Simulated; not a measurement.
# Pulling apart: C4, between Cu (111) faces with pyramids, part 5 of 5

When does the contact break, and what does it conduct before?

DFT PBE, plane waves, PAW; relaxation of a junction, electrodes held but for their tips (the session's first sound run).

So far, conductance of the junction (G₀): step 3 (the open system, displacement 0 Å) 0.0853; step 5 (displacement 0.4 Å) 0.0693; step 7 (displacement 0.8 Å) 0.0522; step 9 (displacement 1.2 Å) 0.0346.

## (10) Relaxing the junction, displacement 1.7 Å

This step: DFT PBE, plane waves, PAW; relaxation of a junction, electrodes held but for their tips.

The electrodes are moved to a displacement of 1.7 Å, starting from the last relaxed geometry, with the added length put in thirds behind each tip atom and into one gap between the tips; the free atoms then relax.

The cell differs from the one that the last finished run ended in (c 27.551 → 28.051 Å).

input.yaml reads:

```yaml
crystal:
  lattice:
    - [7.7003928471, 0.0, 0.0]
    - [3.8501964236, 6.6687358247, 0.0]
    - [0.0, 0.0, 28.0506238876]
  atoms:
    - { symbol: Cu, position: [0.722222222, 0.722222222, 0.0] }
    - { symbol: Cu, position: [0.722222222, 0.055555556, 0.0] }
    - { symbol: Cu, position: [0.722222222, 0.388888889, 0.0] }
    - { symbol: Cu, position: [0.055555556, 0.722222222, 0.0] }
    - { symbol: Cu, position: [0.055555556, 0.055555556, 0.0] }
    - { symbol: Cu, position: [0.055555556, 0.388888889, 0.0] }
    - { symbol: Cu, position: [0.388888889, 0.722222222, 0.0] }
    - { symbol: Cu, position: [0.388888889, 0.055555556, 0.0] }
    - { symbol: Cu, position: [0.388888889, 0.388888889, 0.0] }
    - { symbol: Cu, position: [0.833333333, 0.833333333, 0.074714255] }
    - { symbol: Cu, position: [0.833333333, 0.166666667, 0.074714255] }
    - { symbol: Cu, position: [0.833333333, 0.5, 0.074714255] }
    - { symbol: Cu, position: [0.166666667, 0.833333333, 0.074714255] }
    - { symbol: Cu, position: [0.166666667, 0.166666667, 0.074714255] }
    - { symbol: Cu, position: [0.166666667, 0.5, 0.074714255] }
    - { symbol: Cu, position: [0.5, 0.833333333, 0.074714255] }
    - { symbol: Cu, position: [0.5, 0.166666667, 0.074714255] }
    - { symbol: Cu, position: [0.5, 0.5, 0.074714255] }
    - { symbol: Cu, position: [0.944444444, 0.944444444, 0.149428511] }
    - { symbol: Cu, position: [0.944444444, 0.277777778, 0.149428511] }
    - { symbol: Cu, position: [0.944444444, 0.611111111, 0.149428511] }
    - { symbol: Cu, position: [0.277777778, 0.944444444, 0.149428511] }
    - { symbol: Cu, position: [0.277777778, 0.277777778, 0.149428511] }
    - { symbol: Cu, position: [0.277777778, 0.611111111, 0.149428511] }
    - { symbol: Cu, position: [0.611111111, 0.944444444, 0.149428511] }
    - { symbol: Cu, position: [0.611111111, 0.277777778, 0.149428511] }
    - { symbol: Cu, position: [0.611111111, 0.611111111, 0.149428511] }
    - { symbol: Cu, position: [0.394883286, 0.394883286, 0.223300887] }
    - { symbol: Cu, position: [0.710233429, 0.394883286, 0.223300887] }
    - { symbol: Cu, position: [0.394883286, 0.710233429, 0.223300887] }
    - { symbol: Cu, position: [0.5, 0.5, 0.322045016] }
    - { symbol: C, position: [0.5, 0.5, 0.390148522] }
    - { symbol: C, position: [0.5, 0.5, 0.43526656] }
    - { symbol: C, position: [0.5, 0.5, 0.490019185] }
    - { symbol: C, position: [0.5, 0.5, 0.535137222] }
    - { symbol: Cu, position: [0.5, 0.5, 0.603240729] }
    - { symbol: Cu, position: [0.605116714, 0.605116714, 0.701984858] }
    - { symbol: Cu, position: [0.289766571, 0.605116714, 0.701984858] }
    - { symbol: Cu, position: [0.605116714, 0.289766571, 0.701984858] }
    - { symbol: Cu, position: [0.388888889, 0.388888889, 0.775857234] }
    - { symbol: Cu, position: [0.388888889, 0.722222222, 0.775857234] }
    - { symbol: Cu, position: [0.388888889, 0.055555556, 0.775857234] }
    - { symbol: Cu, position: [0.722222222, 0.388888889, 0.775857234] }
    - { symbol: Cu, position: [0.722222222, 0.722222222, 0.775857234] }
    - { symbol: Cu, position: [0.722222222, 0.055555556, 0.775857234] }
    - { symbol: Cu, position: [0.055555556, 0.388888889, 0.775857234] }
    - { symbol: Cu, position: [0.055555556, 0.722222222, 0.775857234] }
    - { symbol: Cu, position: [0.055555556, 0.055555556, 0.775857234] }
    - { symbol: Cu, position: [0.5, 0.5, 0.85057149] }
    - { symbol: Cu, position: [0.5, 0.833333333, 0.85057149] }
    - { symbol: Cu, position: [0.5, 0.166666667, 0.85057149] }
    - { symbol: Cu, position: [0.833333333, 0.5, 0.85057149] }
    - { symbol: Cu, position: [0.833333333, 0.833333333, 0.85057149] }
    - { symbol: Cu, position: [0.833333333, 0.166666667, 0.85057149] }
    - { symbol: Cu, position: [0.166666667, 0.5, 0.85057149] }
    - { symbol: Cu, position: [0.166666667, 0.833333333, 0.85057149] }
    - { symbol: Cu, position: [0.166666667, 0.166666667, 0.85057149] }
    - { symbol: Cu, position: [0.611111111, 0.611111111, 0.925285745] }
    - { symbol: Cu, position: [0.611111111, 0.944444444, 0.925285745] }
    - { symbol: Cu, position: [0.611111111, 0.277777778, 0.925285745] }
    - { symbol: Cu, position: [0.944444444, 0.611111111, 0.925285745] }
    - { symbol: Cu, position: [0.944444444, 0.944444444, 0.925285745] }
    - { symbol: Cu, position: [0.944444444, 0.277777778, 0.925285745] }
    - { symbol: Cu, position: [0.277777778, 0.611111111, 0.925285745] }
    - { symbol: Cu, position: [0.277777778, 0.944444444, 0.925285745] }
    - { symbol: Cu, position: [0.277777778, 0.277777778, 0.925285745] }
kpoints:
  mp_grid: { grid: [2, 2, 1] }
scf:
  occupations: { method: fermi_dirac, width: 0.1 }
hamiltonian:
  xc: pbe
relax:
  constraints:
    - { sites: [0, 1, 2, 3, 4, 5, 6, 7, 8, 9, 10, 11, 12, 13, 14, 15, 16, 17, 18, 19, 20, 21, 22, 23, 24, 25, 26, 39, 40, 41, 42, 43, 44, 45, 46, 47, 48, 49, 50, 51, 52, 53, 54, 55, 56, 57, 58, 59, 60, 61, 62, 63, 64, 65] }
  f_tol: 0.05
  max_steps: 45
```

Command:

```sh
$ dft run input.yaml --threads 16 --pin off --max-ram 61440MiB --backend cuda --events-out ev --progress --plain --runs-dir out --max-vram 78GiB
```

Numbers of over 12 decimals in the logs are rounded to 6 here.

The program printed:

```text
[...]
Crystal: 66 atoms, lattice volume = 1440.452 Å³
Basis set: ecut = 420 eV, 28095 PW (Γ), exchange–correlation on 108×108×384 points (8 copies of the dense FFT grid, shifted against one another)
Bands: 717, of which v1, the nominal top of the filled ones, is band 597 counted from 1 (596 counted from 0)
Symmetry: 12 space group operations
[...]
k-points: 2 of 4
[...]
- { symbol: Cu, position: [0.833333, 0.833333, 0.074714] }
    - { symbol: Cu, position: [0.833333333, 0.166666667, 0.074714] }
[...]
- { symbol: C, position: [0.5, 0.5, 0.393337] }
    - { symbol: C, position: [0.5, 0.5, 0.438323] }
    - { symbol: C, position: [0.5, 0.5, 0.486963] }
    - { symbol: C, position: [0.5, 0.5, 0.531948] }
[...]
- { symbol: Cu, position: [0.944444444, 0.277778, 0.925286] }
    - { symbol: Cu, position: [0.277777778, 0.611111111, 0.925286] }
    - { symbol: Cu, position: [0.277778, 0.944444444, 0.925286] }
    - { symbol: Cu, position: [0.277778, 0.277777778, 0.925286] }
[key lines of the parts left out:]
SCF converged after 9 iterations
```

Wall time 7.5 s (1 × NVIDIA GB200 with 16 threads of Arm Neoverse V2, shared host); peak memory 1.6 GiB; 18 s of CPU time.

The largest force component on a free atom ends at 0.004 eV/Å, under the limit of 0.05. The apex atoms end 7.63 Å apart, and their nearest bridge atoms lie at 1.87 Å (Cu–C) and 1.87 Å (Cu–C).

## (11) Comparing the runs

Times are for 1 × NVIDIA GB200 with 16 threads of Arm Neoverse V2, shared host. Results by setting:

```csv
no.,displacement (Å),energy at zero smearing less the lowest (eV),time,memory (GiB)
1,0,0,4.2 s,1.6
2,0.4,0.4064,6.5 s,1.5
3,0.8,0.9386,6.6 s,1.6
4,1.2,1.525,6.9 s,1.6
5,1.7,2.202,7.5 s,1.6
```

## (12) Transmission between the leads, displacement 1.7 Å

This step: DFT PBE, plane waves, PAW; transmission of a junction between electrodes.

The transmission is computed for this geometry in the same way.

input.yaml reads:

```yaml
crystal:
  lattice:
    - [7.7003928471, 0.0, 0.0]
    - [3.8501964236, 6.6687358247, 0.0]
    - [0.0, 0.0, 28.0506238876]
  atoms:
    - { symbol: Cu, position: [0.722222222, 0.722222222, 0.0] }
    - { symbol: Cu, position: [0.722222222, 0.055555556, 0.0] }
    - { symbol: Cu, position: [0.722222222, 0.388888889, 0.0] }
    - { symbol: Cu, position: [0.055555556, 0.722222222, 0.0] }
    - { symbol: Cu, position: [0.0555555557, 0.0555555557, 0.0] }
    - { symbol: Cu, position: [0.0555555557, 0.3888888887, 0.0] }
    - { symbol: Cu, position: [0.388888889, 0.722222222, 0.0] }
    - { symbol: Cu, position: [0.3888888887, 0.0555555557, 0.0] }
    - { symbol: Cu, position: [0.388888889, 0.388888889, 0.0] }
    - { symbol: Cu, position: [0.8333333333, 0.8333333333, 0.074714255] }
    - { symbol: Cu, position: [0.833333333, 0.166666667, 0.074714255] }
    - { symbol: Cu, position: [0.833333333, 0.5, 0.074714255] }
    - { symbol: Cu, position: [0.166666667, 0.833333333, 0.074714255] }
    - { symbol: Cu, position: [0.1666666667, 0.1666666667, 0.074714255] }
    - { symbol: Cu, position: [0.166666667, 0.5, 0.074714255] }
    - { symbol: Cu, position: [0.5, 0.833333333, 0.074714255] }
    - { symbol: Cu, position: [0.5, 0.166666667, 0.074714255] }
    - { symbol: Cu, position: [0.5, 0.5, 0.074714255] }
    - { symbol: Cu, position: [0.9444444443, 0.9444444443, 0.149428511] }
    - { symbol: Cu, position: [0.944444444, 0.277777778, 0.149428511] }
    - { symbol: Cu, position: [0.9444444443, 0.6111111113, 0.149428511] }
    - { symbol: Cu, position: [0.277777778, 0.944444444, 0.149428511] }
    - { symbol: Cu, position: [0.277777778, 0.277777778, 0.149428511] }
    - { symbol: Cu, position: [0.277777778, 0.611111111, 0.149428511] }
    - { symbol: Cu, position: [0.6111111113, 0.9444444443, 0.149428511] }
    - { symbol: Cu, position: [0.611111111, 0.277777778, 0.149428511] }
    - { symbol: Cu, position: [0.611111111, 0.611111111, 0.149428511] }
    - { symbol: Cu, position: [0.3944295831, 0.3944295831, 0.2223956324] }
    - { symbol: Cu, position: [0.7111408337, 0.3944295831, 0.2223956324] }
    - { symbol: Cu, position: [0.3944295831, 0.7111408337, 0.2223956324] }
    - { symbol: Cu, position: [0.5, 0.5, 0.3265995736] }
    - { symbol: C, position: [0.5, 0.5, 0.3933374502] }
    - { symbol: C, position: [0.5, 0.5, 0.4383229303] }
    - { symbol: C, position: [0.5, 0.5, 0.4869628147] }
    - { symbol: C, position: [0.5, 0.5, 0.5319482948] }
    - { symbol: Cu, position: [0.5, 0.5, 0.5986861714] }
    - { symbol: Cu, position: [0.6055704169, 0.6055704169, 0.7028901126] }
    - { symbol: Cu, position: [0.2888591663, 0.6055704169, 0.7028901126] }
    - { symbol: Cu, position: [0.6055704169, 0.2888591663, 0.7028901126] }
    - { symbol: Cu, position: [0.388888889, 0.388888889, 0.775857234] }
    - { symbol: Cu, position: [0.388888889, 0.722222222, 0.775857234] }
    - { symbol: Cu, position: [0.3888888887, 0.0555555557, 0.775857234] }
    - { symbol: Cu, position: [0.722222222, 0.388888889, 0.775857234] }
    - { symbol: Cu, position: [0.722222222, 0.722222222, 0.775857234] }
    - { symbol: Cu, position: [0.722222222, 0.055555556, 0.775857234] }
    - { symbol: Cu, position: [0.0555555557, 0.3888888887, 0.775857234] }
    - { symbol: Cu, position: [0.055555556, 0.722222222, 0.775857234] }
    - { symbol: Cu, position: [0.0555555557, 0.0555555557, 0.775857234] }
    - { symbol: Cu, position: [0.5, 0.5, 0.85057149] }
    - { symbol: Cu, position: [0.5, 0.833333333, 0.85057149] }
    - { symbol: Cu, position: [0.5, 0.166666667, 0.85057149] }
    - { symbol: Cu, position: [0.833333333, 0.5, 0.85057149] }
    - { symbol: Cu, position: [0.8333333333, 0.8333333333, 0.85057149] }
    - { symbol: Cu, position: [0.833333333, 0.166666667, 0.85057149] }
    - { symbol: Cu, position: [0.166666667, 0.5, 0.85057149] }
    - { symbol: Cu, position: [0.166666667, 0.833333333, 0.85057149] }
    - { symbol: Cu, position: [0.1666666667, 0.1666666667, 0.85057149] }
    - { symbol: Cu, position: [0.611111111, 0.611111111, 0.925285745] }
    - { symbol: Cu, position: [0.6111111113, 0.9444444443, 0.925285745] }
    - { symbol: Cu, position: [0.611111111, 0.277777778, 0.925285745] }
    - { symbol: Cu, position: [0.9444444443, 0.6111111113, 0.925285745] }
    - { symbol: Cu, position: [0.9444444443, 0.9444444443, 0.925285745] }
    - { symbol: Cu, position: [0.944444444, 0.277777778, 0.925285745] }
    - { symbol: Cu, position: [0.277777778, 0.611111111, 0.925285745] }
    - { symbol: Cu, position: [0.277777778, 0.944444444, 0.925285745] }
    - { symbol: Cu, position: [0.277777778, 0.277777778, 0.925285745] }
kpoints:
  mp_grid: { grid: [4, 4, 1] }
scf:
  occupations: { method: fermi_dirac, width: 0.1 }
hamiltonian:
  xc: pbe
output:
  transmission:
    leads: [[57, 0]]
    e_range: [-0.42, 0.42]
    de: 0.035
    kmesh: [4, 4]
  write_potential: true
  write_density: true
  volumetric_format: npy
```

The program printed:

```text
[...]
Crystal: 66 atoms, lattice volume = 1440.452 Å³
Basis set: ecut = 420 eV, 28095 PW (Γ)
Bands: 717, of which v1, the nominal top of the filled ones, is band 597 counted from 1 (596 counted from 0)
Symmetry: 12 space group operations
[...]
k-points: 4 of 16
[...]
transmission: 140 of 140 steps passed
[...]
SCF converged after 16 iterations
[...]
--- Transmission ---
  basis      : 451 plane waves across, 35 finite elements along
  points     : 4, standing for a mesh of 4 x 4
  on the GPU : 4 of these points
[...]
filled         : 18.4 meV over the level at which it is neutral
    channels       : 7.312500e0 a spin
[...]
junction   : crystal 0 to crystal 0, -0.35 to 25.60 Å
    transmission   : 1.026521e-2 a spin
[...]
resistance     : 4.4691e-1 Ω µm² beyond half of each lead's own
```

Run time: 36 s. Hardware: 1 × NVIDIA GB200 with 16 threads; peak memory 4.9 GiB.

The conductance is 0.0148 G₀; the transmission at the nearest energy alone would give 0.0103 G₀, so T(E) varies within the thermal window. The conductance is 0.43 times that of the last run that gave one. The lead's Hamiltonian steps by 32.4 meV, which the program calls too much for a lead. The largest term of the program's error estimate is 95 %, from the steps of its leads' Hamiltonians or their offsets.

## (13) Comparing the runs

Times are for 1 × NVIDIA GB200 with 16 threads of Arm Neoverse V2, shared host. Results by setting:

```csv
no.,displacement (Å),conductance at 300 K (G₀),time,memory (GiB)
1,0,0.08529,39 s,4.9
2,0.4,0.06929,38 s,4.9
3,0.8,0.05220,39 s,4.9
4,1.2,0.03465,38 s,4.8
5,1.7,0.01480,36 s,4.9
```

The runs together. Transmission against energy, zero at the Fermi level:

```csv
energy (eV),0,0.4,0.8,1.2,1.7
-0.420,0.231,0.0908,0.0422,0.0203,0.00716
-0.350,0.961,0.301,0.116,0.0497,0.0163
-0.315,1.90,0.708,0.241,0.0940,0.0295
-0.245,0.729,1.39,1.91,0.807,0.241
-0.175,0.279,0.330,0.388,0.423,0.280
-0.105,0.172,0.166,0.146,0.108,0.0461
-0.070,0.140,0.128,0.106,0.0714,0.0277
0.000,0.0772,0.0573,0.0386,0.0239,0.0103
0.070,0.0477,0.0359,0.0262,0.0174,0.00817
0.105,0.0423,0.0318,0.0225,0.0149,0.00819
0.175,0.0360,0.0255,0.0170,0.0106,0.00603
0.245,0.0313,0.0213,0.0137,0.00819,0.00423
0.315,0.028,0.0186,0.0118,0.00684,0.00329
0.350,0.0276,0.0181,0.0113,0.00651,0.00306
0.420,0.0253,0.0165,0.0101,0.00579,0.00267
```

## (14) Results

```json
{
 "conductance at 0 Å": "0.0853 G₀",
 "conductance at 0.4 Å": "0.0693 G₀",
 "conductance at 0.8 Å": "0.0522 G₀",
 "conductance at 1.2 Å": "0.0346 G₀",
 "conductance at 1.7 Å": "0.0148 G₀",
 "largest mean force between two steps, from the relaxed energies": "2.35 nN"
}
```

**Reading.** Along the trace the conductance goes from 0.0853 G₀ to 0.0148 G₀. The mean force, from the relaxations' energies at zero smearing, peaks at 2.35 nN between 0.8 and 1.2 Å, and it has not fallen to half of that by the last step, though the conductance drops by more than half in that step, so the contact may break within it. From the first step to the last, the distance that grows most is that between a tip atom and the electrode behind it, from 2.55 to 3.24 Å. Only 12 atoms are free, and every relaxation keeps 12 symmetry operations or more, which bars some slips and sideways moves. On the relaxations' thin mesh such forces are good to some tenths of a nN. Each step is relaxed from the one before without thermal motion; a real trace also samples thermal rearrangements. Transport is coherent and elastic here: the atoms are frozen, so scattering by vibrations plays no part. In 5 runs the program finds the step of the lead's Hamiltonian too large, so longer leads may change the transmission. One term of the program's error estimate for a conductance, of a junction or of the perfect wire, reaches 101 % in this session.

[Logs are printed without paths, hosts, clocks, repeated set-up lines and the standing remarks that a program may print on its own settings, such as how far it seeks lower states.]

[Hosts, paths, dates, database ids (printed as entryN), source tags and the programs' standing remarks are cut or masked in the printed files.]
